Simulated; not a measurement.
# 1T-MnSe2 bilayer (AA) in a perpendicular field, part 2 of 4

What dipole does a perpendicular field induce in the 1T-MnSe2 bilayer (AA)? A positive field points along +c.

Plane-wave DFT, LDA, built-in PAW.

So far. Step 2 (Relaxation): The lattice constant a goes from 3.490 to 3.299 Å.

**3. Atoms held, field 0**

A sawtooth potential applies the field, turning back in the middle of the vacuum. With the dipole correction the typed value is the field outside the slab. The induced dipole is small, so the SCF threshold is tight.

The cell differs from the one that the last finished run ended in (c 48.621 → 26.650 Å).

The input, input.yaml:

```yaml
crystal:
  lattice:
    - [3.2992700315, 0.0, 0.0]
    - [-1.6496350158, 2.8572516612, 0.0]
    - [0.0, 0.0, 26.6503995833]
  atoms:
    - { symbol: Se, position: [0.6666666667, 0.3333333333, 0.3377060059], spin: -0.04 }
    - { symbol: Mn, position: [0.0, 0.0, 0.3928851449], spin: 2.29 }
    - { symbol: Se, position: [0.3333333333, 0.6666666667, 0.4465903928], spin: -0.04 }
    - { symbol: Se, position: [0.6666666667, 0.3333333333, 0.5534096073], spin: 0.04 }
    - { symbol: Mn, position: [0.0, 0.0, 0.6071148559], spin: -2.29 }
    - { symbol: Se, position: [0.3333333333, 0.6666666667, 0.6622939941], spin: 0.04 }
magnetization:
  spin_polarized: true
kpoints:
  mp_grid: { grid: [18, 18, 1] }
  band_path:
    path: [[0, 0, 0], [0.5, 0, 0], [0.33333333, 0.33333333, 0], [0, 0, 0]]
    npoints: 16
hamiltonian:
  xc: lda
scf:
  occupations: { method: fermi_dirac, width: 0.02585 }
  convergence: { dr2_threshold: 1.0e-10 }
efield:
  axis: 3
  dipole_correction: true
  ramp_position: 0.97
  ramp_width: 0.06
  amplitude: 0
output:
  dos: { projected: true, e_range: [-6, 5] }
  bader: true
  write_potential: true
  write_density: true
  volumetric_format: npy
  elf: true
```

Run with:

```sh
> dft run input.yaml --threads 4 --pin off --max-ram 12288MiB --backend cpu --events-out ev --progress --plain --runs-dir out
```

Numbers of over 12 decimals in the logs are rounded to 6 here.

Log:

```text
[...]
Crystal: 6 atoms, lattice volume = 251.229 Å³
Basis set: ecut = 420 eV, 5021 PW (Γ)
Bands: 60, of which v1, the nominal top of the filled ones, is band 47 counted from 1 (46 counted from 0)
Symmetry: 6 space group operations
k-points: 37 of 324 (time reversal used)
[...]
Starting moments: Σ|m| = 4.74 μB on 6 of 6 sites
[...]
SCF iter   1: F=—  HF=-29214.952409 eV  |F-HF|=—  |Δ(HF+E_count)|=         —  Δρ=1.90e-2 (↑1.90e-2 ↓1.90e-2)  dr2=2.21e0  dr2_m=4.69e-1  M=0.000 μB ∫|m|=5.178 μB  β_m=0.30  ethr=2.31e-3  p=0.000 e·Å  D=1.27e-13 V/Å  ΔV_dip=-0.00 eV  dr2_dipole=4.01e-10  V_vac-E_F(+/−)=5.72/5.72 eV  ⟨swp⟩=2.0  Hψ=24619  notcnv=0
[...]
efield: sawtooth ramp at fractional position 0.9700 (set: `efield.ramp_position`, or a place that a band, a saddle search or an elastic batch's reference lends), width 0.0600; the density the first Hamiltonian is built on has a dipole p = 0.000 e·Å; the dipole correction subtracts the counter field D = 1.27e-13 V/Å, which shifts the + side's vacuum level by -0.00 eV against the − side's; the planar-averaged density in the ramp window peaks in size at 1.2e-5 e/Å³
[...]
SCF iter   2: F=—  HF=-29215.812392 eV  |F-HF|=—  |Δ(HF+E_count)|=   8.60e-1  Δρ=1.37e-2 (↑1.37e-2 ↓1.37e-2)  dr2=1.07e0  dr2_m=3.14e-1  M=-0.000 μB ∫|m|=5.276 μB  β_m=0.30  ethr=2.31e-3  p=0.000 e·Å  D=5.79e-7 V/Å  ΔV_dip=-0.00 eV  dr2_dipole=4.23e-11  V_vac-E_F(+/−)=5.77/5.77 eV  ⟨swp⟩=2.8  Hψ=6621  notcnv=0  defer=12  κ⁻¹=1.0e0(r=1)
density mixer auto → broyden: gapped, with many states about μ (density of states about μ 1.07 of a free-electron gas's, 60 screened modes)
SCF iter   3: F=—  HF=-29217.159317 eV  |F-HF|=—  |Δ(HF+E_count)|=    1.35e0  Δρ=7.24e-3 (↑7.24e-3 ↓7.24e-3)  dr2=2.69e-1  dr2_m=8.64e-2  M=-0.000 μB ∫|m|=5.278 μB  β_m=0.30  ethr=1.14e-3  p=0.000 e·Å  D=2.89e-7 V/Å  ΔV_dip=-0.00 eV  dr2_dipole=6.21e-10  V_vac-E_F(+/−)=5.64/5.64 eV  ⟨swp⟩=3.6  Hψ=7009  notcnv=0  defer=96  κ⁻¹=2.7e-1(r=2)
[...]
SCF iter  20: F=-29217.835853 eV  HF=-29217.835853 eV  |F-HF|=2.29e-10  |Δ(HF+E_count)|=  9.50e-10  Δρ=5.44e-8 (↑5.44e-8 ↓5.40e-8)  dr2=3.96e-11  dr2_m=8.92e-13  M=-0.000 μB ∫|m|=5.252 μB  ethr=1.00e-12  p=0.000 e·Å  D=1.50e-8 V/Å  ΔV_dip=-0.00 eV  dr2_dipole=9.64e-15  V_vac-E_F(+/−)=5.37/5.37 eV  ⟨swp⟩=1.9  Hψ=10252  notcnv=0
SCF 1 converged in 20 iterations: F = -29217.835853 eV  dr2 = 3.96e-11
[...]
this state was not tested for a lower state beside it, because the mixer in use, unlike msr1, does not test its closes by its own steps (another_mixer; see scf.mixing.algorithm and scf.lower_state_search)
NSCF: frozen V_eff on 49 k-points
efield: sawtooth ramp at fractional position 0.9700 (kept from the solve that this one continues, or follows in the run), width 0.0600; the density the first Hamiltonian is built on has a dipole p = 0.000 e·Å; the dipole correction subtracts the counter field D = 1.50e-8 V/Å, which shifts the + side's vacuum level by -0.00 eV against the − side's; the planar-averaged density in the ramp window peaks in size at 1.1e-5 e/Å³
SCF converged after 20 iterations
Magnetization: -0.0000 μB (47.0000 up, 47.0000 down)
Absolute magnetization: 5.2437 μB (∫|ρ↑−ρ↓|, with the PAW one-centre terms)
[...]
Per-site moments (μB) at R_I (Å): [(-0.041258, 0.992652), (2.307679, 0.982834), (-0.032344, 0.982834), (0.032344, 0.982834), (-2.307679, 0.982834), (0.041258, 0.992652)]
Free energy (F): -29217.835853 eV
[...]
Internal energy: -29217.831714 eV  (E = F + TS)
E sigma→0 (E₀):  -29217.833783 eV
Entropy (-TS):   -0.004139 eV (-0.690 meV/atom)
Fermi energy:    2.054873 eV
Dipole field:    D = -0.000000 V/Å  (p = -0.000000 e·Å, saw-weighted, corrected)
Work function:   Φ+ = 5.3726 eV   Φ− = 5.3726 eV
Levels:          The Fermi level and band energies are counted from a zero that moves with the ramp; work functions are not
[...]
--- Band table (eV; the first three rows and the last of 74) ---
  k-point 0 ↑: bands = [... 43 lower, 1.9964, 1.9964, 2.6193, 2.8168, 2.8168, 2.9442, 2.9442, 4.7255, ... 9 higher]
  k-point 1 ↑: bands = [... 43 lower, 1.7829, 1.8673, 2.3629, 2.7258, 2.8253, 3.0031, 3.0476, 4.4467, ... 9 higher]
  k-point 2 ↑: bands = [... 43 lower, 1.3846, 1.5981, 2.1300, 2.3849, 2.7476, 3.1524, 3.1852, 3.8647, ... 9 higher]
  k-point 36 ↓: bands = [... 43 lower, -0.5142, 0.5043, 1.0436, 1.1020, 2.7147, 2.8782, 2.9254, 3.2083, ... 9 higher]
--- Bader charges: 6 sites ---
  site symbol  charge [e]  shift [e]    m [muB]
     0     Se     -0.4017     0.0009    -0.0353
     1     Mn      0.8008     0.0016     2.4380
     2     Se     -0.3992     0.0007    -0.0265
     3     Se     -0.3992     0.0007     0.0265
     4     Mn      0.8008     0.0016    -2.4380
     5     Se     -0.4017     0.0009     0.0353
  estimated error of the sums over rays = 8.7e-4 e
```

Run time: 72 s. Hardware: 4 threads of Intel Xeon Platinum 8488C (Sapphire Rapids), shared host; peak memory 1.5 GiB; 4.5 min of CPU time.

In the SCF lines HF is the Harris–Foulkes energy and dr2 the Hartree energy of the density residual, in eV; the loop may stop once dr2 is under the threshold and the program's other checks hold. Hψ counts applications of the Hamiltonian.

Numbers from this step:

| Quantity | Value |
| --- | --- |
| energy at zero smearing | -29217.8338 eV |
| site moments | -0.04126, 2.308, -0.03234, 0.03234, -2.308, 0.04126 μB |
| work function, upper face | 5.373 eV |
| dipole along the normal | -1.43e-7 e·Å |

Running mean over a fixed 2.5 Å (it still follows the layers) of the planar mean; the ramp of the sawtooth is left out. Electron's electrostatic potential energy less the Fermi level against z:

```
z (Å)  electron's electrostatic potential energy less the Fermi level (eV)
  3.5                                                                 5.37
  4.0                                                                 5.37
  4.5                                                                 5.37
  5.0                                                                 5.37
  5.5                                                                 5.36
  6.0                                                                 5.33
  6.5                                                                 5.19
  7.0                                                                 4.53
  7.5                                                                 2.85
  8.0                                                                0.807
  8.5                                                                -1.35
  9.0                                                                -3.86
  9.5                                                                -6.37
 10.0                                                                -7.32
 10.5                                                                -7.50
 11.0                                                                -7.35
 11.5                                                                -6.26
 12.0                                                                -3.68
 12.5                                                                -1.47
 13.0                                                               -0.493
 13.5                                                               -0.418
 14.0                                                                -1.02
 14.5                                                                -2.92
 15.0                                                                -5.57
 15.5                                                                -7.19
 16.0                                                                -7.49
 16.5                                                                -7.42
 17.0                                                                -6.81
 17.5                                                                -4.70
 18.0                                                                -2.05
 18.5                                                                0.169
 19.0                                                                 2.25
 19.5                                                                 4.11
 20.0                                                                 5.09
 20.5                                                                 5.31
 21.0                                                                 5.36
 21.5                                                                 5.37
 22.0                                                                 5.37
 22.5                                                                 5.37
 23.0                                                                 5.37
 23.5                                                                 5.37
```

The density of states has structure finer than the step of the table below, so its rows give means over 0.25 eV, whole bins alone (the curve runs from -6 to 1.99 eV). Peaks (eV: height): total -5.260: 12.6, -4.920: 15.9, -3.600: 12.1, -3.460: 16.9, 0.890: 11.8, 1.000: 11.3, 1.090: 19.9; up = down -5.260: 6.32, -4.920: 7.96, -3.600: 6.05, -3.460: 8.43, 0.890: 5.91, 1.000: 5.63, 1.090: 9.95.

Table of density of states by energy, zero at the Fermi level; means over each step; values in states/eV a cell:

| energy (eV) | total | up = down |
| --- | --- | --- |
| -5.75 | 2.91 | 1.46 |
| -5.50 | 3.92 | 1.96 |
| -5.25 | 5.18 | 2.59 |
| -5.00 | 5.56 | 2.78 |
| -4.75 | 4.52 | 2.26 |
| -4.50 | 2.77 | 1.38 |
| -4.25 | 3.97 | 1.99 |
| -4.00 | 4.53 | 2.26 |
| -3.75 | 4.73 | 2.37 |
| -3.50 | 9.07 | 4.54 |
| -3.25 | 5.27 | 2.63 |
| -3.00 | 4.61 | 2.31 |
| -2.75 | 7.21 | 3.60 |
| -2.50 | 7.13 | 3.57 |
| -2.25 | 5.90 | 2.95 |
| -2.00 | 5.91 | 2.95 |
| -1.75 | 4.46 | 2.23 |
| -1.50 | 7.05 | 3.52 |
| -1.25 | 4.40 | 2.20 |
| -1.00 | 4.85 | 2.42 |
| -0.75 | 5.13 | 2.56 |
| -0.50 | 2.78 | 1.39 |
| -0.25 | 3.03 | 1.51 |
| 0.00 | 2.90 | 1.45 |
| 0.25 | 3.67 | 1.84 |
| 0.50 | 2.22 | 1.11 |
| 0.75 | 4.54 | 2.27 |
| 1.00 | 10.2 | 5.11 |
| 1.25 | 6.26 | 3.13 |
| 1.50 | 4.43 | 2.22 |
| 1.75 | 3.08 | 1.54 |

Projected DOS per atom over height of the atomic layer and energy from the Fermi level. Layers: Se Mn Se Se Mn Se from below.

Ten even steps from '0' (0.24 states/eV) to '9' (3.26 states/eV), each cell a mean:
```
010010
130031
191191
030030
020020
020020
010010
131131
030030
141141
131131
131131
242242
121121
132231
242242
111111
100001
201102
201102
103301
001100
```
Columns: height of the atomic layer (Å) from 9 to 17.7 (not evenly spaced); rows upwards: energy from the Fermi level (eV) from -5.96 to 1.96.

Projected DOS per atom, spin up over height of the atomic layer and energy from the Fermi level. Layers: Se Mn Se Se Mn Se from below.

Ten even steps from '0' (0.02 states/eV) to '9' (2.91 states/eV), each cell a mean:
```
111000
111010
010191
010030
000030
000020
000010
131000
040000
140101
130101
130101
120232
110111
121111
141101
121000
010001
110101
101101
102100
001000
```
Columns: height of the atomic layer (Å) from 9 to 17.7 (not evenly spaced); rows upwards: energy from the Fermi level (eV) from -5.96 to 1.96.

Projected DOS per atom, spin down over height of the atomic layer and energy from the Fermi level. Layers: Se Mn Se Se Mn Se from below.

Values in states/eV, 22 rows by 6 columns, each cell a mean:
```
0.04 0.11 0.02 0.37 0.44 0.41
0.15 0.59 0.07 0.43 0.58 0.39
0.46 2.91 0.38 0.26 0.35 0.25
0.08 1.11 0.09 0.26 0.31 0.28
0.07 0.91 0.10 0.17 0.12 0.19
0.08 0.84 0.09 0.16 0.12 0.17
0.08 0.47 0.07 0.21 0.30 0.26
0.16 0.21 0.14 0.44 0.94 0.41
0.19 0.17 0.17 0.31 1.18 0.28
0.45 0.20 0.37 0.26 1.33 0.36
0.45 0.19 0.35 0.27 1.07 0.34
0.52 0.29 0.40 0.25 0.96 0.32
0.72 0.90 0.62 0.30 0.80 0.37
0.51 0.56 0.54 0.24 0.49 0.32
0.48 0.38 0.55 0.38 0.80 0.33
0.32 0.23 0.40 0.56 1.44 0.59
0.28 0.14 0.25 0.44 0.67 0.33
0.40 0.17 0.30 0.22 0.32 0.28
0.52 0.16 0.39 0.28 0.34 0.46
0.47 0.14 0.43 0.40 0.26 0.50
0.26 0.15 0.54 0.62 0.29 0.37
0.14 0.10 0.31 0.39 0.20 0.18
```
Columns: height of the atomic layer (Å) from 9 to 17.7 (not evenly spaced); rows upwards: energy from the Fermi level (eV) from -5.96 to 1.96.

Deep bands are left out, so band numbers here count from the lowest band kept and differ from the log's. Electronic bands along the path, in eV, zero at the Fermi level; # counts the bands kept:

| point | up #12 | up #14 | up #15 | up #16 | down #12 | down #14 | down #15 | down #16 |
| --- | --- | --- | --- | --- | --- | --- | --- | --- |
| Γ | -0.06 | 0.56 | 0.76 | 0.76 | -0.06 | 0.56 | 0.76 | 0.76 |
| halfway | -1.09 | -0.56 | -0.12 | 0.10 | -1.09 | -0.56 | -0.12 | 0.10 |
| M | -1.54 | -1.23 | -1.09 | -0.45 | -1.54 | -1.23 | -1.09 | -0.45 |
| halfway | -2.35 | -1.22 | -0.95 | 0.31 | -2.35 | -1.22 | -0.95 | 0.31 |
| K | -2.57 | -1.01 | -0.95 | 0.66 | -2.57 | -1.01 | -0.95 | 0.66 |
| halfway | -1.59 | -0.67 | -0.29 | 0.27 | -1.59 | -0.67 | -0.29 | 0.27 |
| Γ | -0.06 | 0.56 | 0.76 | 0.76 | -0.06 | 0.56 | 0.76 | 0.76 |

Spin density in the ca plane at fractional y = 0.000, with atoms of Mn within 0.2 Å of it.

Values in e/Å³, 5 rows by 16 columns, each cell a mean:
```
 0.0  0.0  0.0  0.0  0.0  0.0  0.0  0.0  0.9  0.6  0.0  0.0  0.0 -0.1 -1.3 -0.2
 0.0  0.0  0.0  0.0  0.0  0.0  0.0  0.0  0.1  0.0  0.0  0.0  0.0  0.0 -0.1  0.0
 0.0  0.0  0.0  0.0  0.0  0.0  0.0  0.0  0.0  0.0  0.0  0.0  0.0  0.0  0.0  0.0
 0.0  0.0  0.0  0.0  0.0  0.0  0.0  0.0  0.1  0.1  0.0  0.0  0.0  0.0 -0.2  0.0
 0.0  0.0  0.0  0.0  0.0  0.0  0.0  0.0  1.5  1.0  0.0  0.0  0.0 -0.1 -2.2 -0.3
```
Columns run along c (16.0 Å, from fractional 0.07 to 0.67 of the cell), rows up along a (3.3 Å). Atoms in or near the plane, at fractional coordinates: Mn at (0.39, 0.00), Mn at (0.61, 0.00).

Valence density in the ca plane at fractional y = 0.000, with atoms of Mn within 0.2 Å of it. It is the smooth field of the valence electrons, not physical close to the nuclei.

Ten steps, logarithmic in the rise over the least value, from '0' (0 e/Å³) to '9' (24 e/Å³), each cell a mean:
```
00000000000000000000114797411000000012588621
00000000000000000001112454211100000111355321
00000000000000000011121222121110001122122112
00000000000000000012221111122210011222111122
00000000000000000012221111122210011222111122
00000000000000000011221111122110001222111112
00000000000000000001112333211100001111233211
00000000000000000000113676311000000012477521
00000000000000000000114898411000000012699731
```
Columns run along c (16.0 Å, from fractional 0.07 to 0.67 of the cell), rows up along a (3.3 Å). Atoms in or near the plane, at fractional coordinates: Mn at (0.39, 0.00), Mn at (0.61, 0.00).

ELF in the ca plane at fractional y = 0.000, with atoms of Mn within 0.2 Å of it. It is the smooth field of the valence electrons, not physical close to the nuclei.

Ten even steps from '0' (0.00) to '9' (0.88), each cell a mean:
```
00000000000000000001213797312100001121488522
00000000000000000123432353234320012443244224
00000000000000012466764212467651025676321257
00000000000000024678776323678762147877522467
00000000000000025788876424678873147887532477
00000000000000013577775212577762136777422367
00000000000000001245653232356531014564222235
00000000000000000012322575223210001232367422
00000000000000000001113898411100000111599621
```
Columns run along c (16.0 Å, from fractional 0.07 to 0.67 of the cell), rows up along a (3.3 Å). Atoms in or near the plane, at fractional coordinates: Mn at (0.39, 0.00), Mn at (0.61, 0.00).

The work function of the upper face is 5.37 eV.

**4. Atoms held, field 0.03 V/Å**

Edit input.yaml of step 3 so:

```diff
@@ -29,6 +29,4 @@
   ramp_width: 0.06
-  amplitude: 0
+  amplitude: 0.03
 output:
-  dos: { projected: true, e_range: [-6, 5] }
-  bader: true
   write_potential: true
@@ -36,2 +34 @@
   volumetric_format: npy
-  elf: true
```

Log:

```text
[...]
Crystal: 6 atoms, lattice volume = 251.229 Å³
Basis set: ecut = 420 eV, 5021 PW (Γ)
Bands: 60, of which v1, the nominal top of the filled ones, is band 47 counted from 1 (46 counted from 0)
Symmetry: 6 space group operations
k-points: 37 of 324 (time reversal used)
[...]
Starting moments: Σ|m| = 4.74 μB on 6 of 6 sites
[...]
k-point 0 ↑: bands = [... 43 lower, 1.9971, 1.9971, 2.6201, 2.8166, 2.8166, 2.9441, 2.9441, 4.7242, ... 9 higher]
  k-point 1 ↑: bands = [... 43 lower, 1.7837, 1.8681, 2.3634, 2.7248, 2.8243, 3.0038, 3.0487, 4.4455, ... 9 higher]
  k-point 2 ↑: bands = [... 43 lower, 1.3856, 1.5989, 2.1301, 2.3846, 2.7464, 3.1534, 3.1863, 3.8634, ... 9 higher]
  k-point 36 ↓: bands = [... 43 lower, -0.5173, 0.5044, 1.0442, 1.1028, 2.7139, 2.8786, 2.9252, 3.2080, ... 9 higher]
[key lines of the parts left out:]
SCF converged after 21 iterations
Magnetization: -0.0004 μB (46.9998 up, 47.0002 down)
Free energy (F): -29217.836110 eV
Fermi energy:    2.054838 eV
Dipole field:    D = 0.012369 V/Å  (p = 0.017172 e·Å, saw-weighted, corrected)
```

Run time: 52 s. Hardware: 4 threads; peak memory 1.5 GiB; 3.3 min of CPU time.

The dipole is 0.0172 e·Å.

**5. Atoms held, field -0.03 V/Å**

Edit input.yaml of step 4 so:

```diff
@@ -29,3 +29,3 @@
   ramp_width: 0.06
-  amplitude: 0.03
+  amplitude: -0.03
 output:
```

Log:

```text
[...]
Crystal: 6 atoms, lattice volume = 251.229 Å³
Basis set: ecut = 420 eV, 5021 PW (Γ)
Bands: 60, of which v1, the nominal top of the filled ones, is band 47 counted from 1 (46 counted from 0)
Symmetry: 6 space group operations
k-points: 37 of 324 (time reversal used)
[...]
Starting moments: Σ|m| = 4.74 μB on 6 of 6 sites
[...]
k-point 0 ↑: bands = [... 43 lower, 1.9956, 1.9956, 2.6186, 2.8168, 2.8168, 2.9441, 2.9441, 4.7266, ... 9 higher]
  k-point 1 ↑: bands = [... 43 lower, 1.7820, 1.8665, 2.3622, 2.7268, 2.8262, 3.0022, 3.0465, 4.4479, ... 9 higher]
  k-point 2 ↑: bands = [... 43 lower, 1.3834, 1.5971, 2.1298, 2.3851, 2.7488, 3.1513, 3.1840, 3.8659, ... 9 higher]
  k-point 36 ↓: bands = [... 43 lower, -0.5113, 0.5040, 1.0430, 1.1011, 2.7155, 2.8777, 2.9256, 3.2084, ... 9 higher]
[key lines of the parts left out:]
SCF converged after 21 iterations
Magnetization: 0.0004 μB (47.0002 up, 46.9998 down)
Free energy (F): -29217.836110 eV
Fermi energy:    2.054838 eV
Dipole field:    D = -0.012369 V/Å  (p = -0.017173 e·Å, saw-weighted, corrected)
```

Elapsed: 51 s, on 4 threads; peak memory 1.5 GiB; 3.2 min of CPU time.

The dipole is -0.0172 e·Å.

**6. Atoms held, field 0.15 V/Å**

Edit input.yaml of step 5 so:

```diff
@@ -27,5 +27,5 @@
   dipole_correction: true
-  ramp_position: 0.97
-  ramp_width: 0.06
-  amplitude: -0.03
+  ramp_position: 0.9587
+  ramp_width: 0.0826
+  amplitude: 0.15
 output:
```

Log:

```text
[...]
Crystal: 6 atoms, lattice volume = 251.229 Å³
Basis set: ecut = 420 eV, 5021 PW (Γ)
Bands: 60, of which v1, the nominal top of the filled ones, is band 47 counted from 1 (46 counted from 0)
Symmetry: 6 space group operations
k-points: 37 of 324 (time reversal used)
[...]
Starting moments: Σ|m| = 4.74 μB on 6 of 6 sites
[...]
k-point 0 ↑: bands = [... 43 lower, 1.9993, 1.9993, 2.6222, 2.8151, 2.8151, 2.9435, 2.9435, 4.7186, ... 9 higher]
  k-point 1 ↑: bands = [... 43 lower, 1.7863, 1.8705, 2.3649, 2.7199, 2.8196, 3.0062, 3.0521, 4.4397, ... 9 higher]
  k-point 2 ↑: bands = [... 43 lower, 1.3892, 1.6016, 2.1298, 2.3828, 2.7408, 3.1565, 3.1900, 3.8573, ... 9 higher]
  k-point 36 ↓: bands = [... 43 lower, -0.5302, 0.5043, 1.0457, 1.1054, 2.7098, 2.8795, 2.9235, 3.2065, ... 9 higher]
[key lines of the parts left out:]
SCF converged after 22 iterations
Magnetization: -0.0018 μB (46.9991 up, 47.0009 down)
Free energy (F): -29217.842293 eV
Fermi energy:    2.053988 eV
Dipole field:    D = 0.061850 V/Å  (p = 0.085872 e·Å, saw-weighted, corrected)
```

The job ended after 57 s (4 threads; peak memory 1.5 GiB; 3.6 min of CPU time).

The dipole is 0.0859 e·Å.

[end of part 2 of 4]

[Logs are printed without paths, hosts, clocks, repeated set-up lines and the standing remarks that a program may print on its own settings, such as how far it seeks lower states.]

[Hosts, paths, dates, database ids (printed as entryN), source tags and the programs' standing remarks are cut or masked in the printed files.]

[Maps of the electrostatic potential energy from the program leave out the sawtooth potential of an applied field or a dipole correction, so their vacuum need not be flat; planar profiles and work functions include it.]

[The density of states shown here was stored with 400 of the rows of the run's finer table, so its peaks can read low, often by over a quarter, or be missed, and its means over a window can be off by a tenth or more.]
